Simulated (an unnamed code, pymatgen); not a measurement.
# Simulating diffraction from FeNiBr6

Aim: the powder lines of FeNiBr6, from the structure by a short script. The structure is made up (other elements in a known structure type) and was relaxed with DFT (PBE) in that symmetry; it need not be stable.

Library: pymatgen 2026.9.24; kinematic powder X-ray diffraction, neutral independent atoms without anomalous dispersion, Lorentz-polarisation factor of an unpolarised beam without monochromator. For the neutron runs: kinematic powder neutron diffraction, constant wavelength, bound coherent scattering lengths of natural elements, Lorentz factor 1/(sin² θ cos θ), nuclear scattering alone.

## Run 1: Cu Kα1 X-rays, λ = 1.54056 Å

File sample.cif:

```cif
data_sample
_cell_length_a 6.42109
_cell_length_b 6.42109
_cell_length_c 17.03839
_cell_angle_alpha 90.0000
_cell_angle_beta 90.0000
_cell_angle_gamma 120.0000
_space_group_name_H-M_alt 'R-3'
_space_group_IT_number 148
loop_
_space_group_symop_operation_xyz
  'x,y,z'
  '-x,-y,-z'
  '-y,x-y,z'
  'y,-x+y,-z'
  '-x+y,-x,z'
  'x-y,x,-z'
  'x+333333/1000000,y+666667/1000000,z+666667/1000000'
  '-x+333333/1000000,-y+666667/1000000,-z+666667/1000000'
  '-y+333333/1000000,x-y+666667/1000000,z+666667/1000000'
  'y+333333/1000000,-x+y+666667/1000000,-z+666667/1000000'
  '-x+y+333333/1000000,-x+666667/1000000,z+666667/1000000'
  'x-y+333333/1000000,x+666667/1000000,-z+666667/1000000'
  'x+666667/1000000,y+333333/1000000,z+333333/1000000'
  '-x+666667/1000000,-y+333333/1000000,-z+333333/1000000'
  '-y+666667/1000000,x-y+333333/1000000,z+333333/1000000'
  'y+666667/1000000,-x+y+333333/1000000,-z+333333/1000000'
  '-x+y+666667/1000000,-x+333333/1000000,z+333333/1000000'
  'x-y+666667/1000000,x+333333/1000000,-z+333333/1000000'
loop_
_atom_site_label
_atom_site_type_symbol
_atom_site_fract_x
_atom_site_fract_y
_atom_site_fract_z
_atom_site_occupancy
  Br1 Br 0.35898 0.00544 0.25063 1
  Ni1 Ni 0.000000 0.000000 0.000000 1
  Fe1 Fe 0.333333 0.666667 0.166667 1
```

File run.py:

```python
from pymatgen.analysis.diffraction.xrd import XRDCalculator
from pymatgen.io.cif import CifParser

s = CifParser("sample.cif", occupancy_tolerance=1.01).parse_structures(primitive=False)[0]
print(s.composition.formula, "|", len(s), "sites | density %.3f g/cm^3" % s.density)
calc = XRDCalculator(wavelength="CuKa1")
pat = calc.get_pattern(s, two_theta_range=(2, 40))
from math import pi
print("  2theta        Q        d        I  hkl")
for tt, d, i, hkls in zip(pat.x, pat.d_hkls, pat.y, pat.hkls):
    if i >= 0.1:
        print(f"{tt:8.3f} {2 * pi / d:8.4f} {d:8.4f} {i:8.2f}  " + " ".join("(" + " ".join(map(str, h["hkl"])) + ")x%d" % h["multiplicity"] for h in hkls))
```

```console
$ python run.py
```

```text
Fe3 Ni3 Br18 | 24 sites | density 4.864 g/cm^3
  2theta        Q        d        I  hkl
  16.757   1.1886   5.2864     0.31  (1 0 -1 1)x12
  19.043   1.3493   4.6566    28.93  (1 0 -1 2)x12
  26.334   1.8581   3.3815     3.56  (1 0 -1 4)x12
  27.764   1.9570   3.2105     5.68  (2 -1 -1 0)x6
  31.477   2.2126   2.8397    13.51  (0 0 0 6)x2
  31.996   2.2481   2.7949   100.00  (2 -1 -1 3)x12
  33.886   2.3771   2.6432     0.35  (2 0 -2 2)x12
  38.639   2.6986   2.3283     7.60  (2 0 -2 4)x12
```

Run time: 1.7 s on 4 threads of Arm Neoverse V1 (shared host), peak memory 0.16 GiB.

8 lines are printed; the strongest is 113 at 32.00° (d = 2.795 Å).

## Run 2: neutrons of λ = 2.52 Å

Changes to run.py:

```diff
@@ -1 +1 @@
-from pymatgen.analysis.diffraction.xrd import XRDCalculator
+from pymatgen.analysis.diffraction.neutron import NDCalculator
@@ -6,2 +6,2 @@
-calc = XRDCalculator(wavelength="CuKa1")
-pat = calc.get_pattern(s, two_theta_range=(2, 40))
+calc = NDCalculator(wavelength=2.52, debye_waller_factors={"Br": 0.46, "Ni": 0.42, "Fe": 0.54})
+pat = calc.get_pattern(s, two_theta_range=(0, 60))
```

```console
$ python run.py
```

```text
Fe3 Ni3 Br18 | 24 sites | density 4.864 g/cm^3
  2theta        Q        d        I  hkl
  27.578   1.1886   5.2864     0.37  (1 0 -1 1)x12
  31.398   1.3493   4.6566    58.15  (1 0 -1 2)x12
  43.754   1.8581   3.3815    16.24  (1 0 -1 4)x12
  52.681   2.2126   2.8397     6.35  (0 0 0 6)x2
  53.593   2.2481   2.7949   100.00  (2 -1 -1 3)x12
  56.939   2.3771   2.6432     5.94  (2 0 -2 2)x12
```

Run time: 1.6 s on 4 threads of Arm Neoverse V1 (shared host), peak memory 0.16 GiB.

6 lines are printed; the strongest is 113 at 53.59° (d = 2.795 Å).

## Run 3: Cu Kα1 X-rays, λ = 1.54056 Å

Contents of run.py:

```python
from pymatgen.analysis.diffraction.xrd import XRDCalculator
from pymatgen.core import Lattice, Structure

s = Structure.from_spacegroup(
    "R-3", Lattice.hexagonal(6.42109, 17.03839),
    ["Br", "Ni", "Fe"],
    [[0.35898, 0.00544, 0.25063],
     [0, 0, 0],
     [1/3, 2/3, 0.16667]], tol=1e-3)
print(s.composition.formula, "|", len(s), "sites | density %.3f g/cm^3" % s.density)
calc = XRDCalculator(wavelength="CuKa1", debye_waller_factors={"Br": 0.54, "Ni": 0.41, "Fe": 0.48})
pat = calc.get_pattern(s, two_theta_range=(2, 40))
print("two_theta,d_spacing,intensity,reflections")
for tt, d, i, hkls in zip(pat.x, pat.d_hkls, pat.y, pat.hkls):
    if i < 1:
        continue
    print(f"{tt:.3f},{d:.4f},{i:.2f}," + " ".join("(" + " ".join(map(str, h["hkl"])) + ")x%d" % h["multiplicity"] for h in hkls))
```

```console
$ python run.py
```

```text
Fe3 Ni3 Br18 | 24 sites | density 4.864 g/cm^3
two_theta,d_spacing,intensity,reflections
19.043,4.6566,29.62,(1 0 -1 2)x12
26.334,3.3815,3.62,(1 0 -1 4)x12
27.764,3.2105,5.70,(2 -1 -1 0)x6
31.477,2.8397,13.50,(0 0 0 6)x2
31.996,2.7949,100.00,(2 -1 -1 3)x12
38.639,2.3283,7.52,(2 0 -2 4)x12
```

Time and hardware: 1.6 s on 4 threads of Arm Neoverse V1, on a shared host, peak memory 0.22 GiB.

6 lines are printed; the strongest is 113 at 32.00° (d = 2.795 Å).

**Reading.** The cell of run 1 is trigonal, R-3. All indices obey -h+k+l=3n, so the lattice is rhombohedrally centred (R). The space group sets no further condition on zones or rows. Absences alone leave R3, R-3, R32, R3m and R-3m; intensities must choose among them. pymatgen writes hexagonal indices with four numbers and prints one member of each family of equal d, which need not be the member that the centring allows; its multiplicities count absent members too.

[Logs are printed without paths, hosts, clocks, repeated set-up lines and the standing remarks that a program may print on its own settings, such as how far it seeks lower states.]

[A formula made up here can match a known compound.]
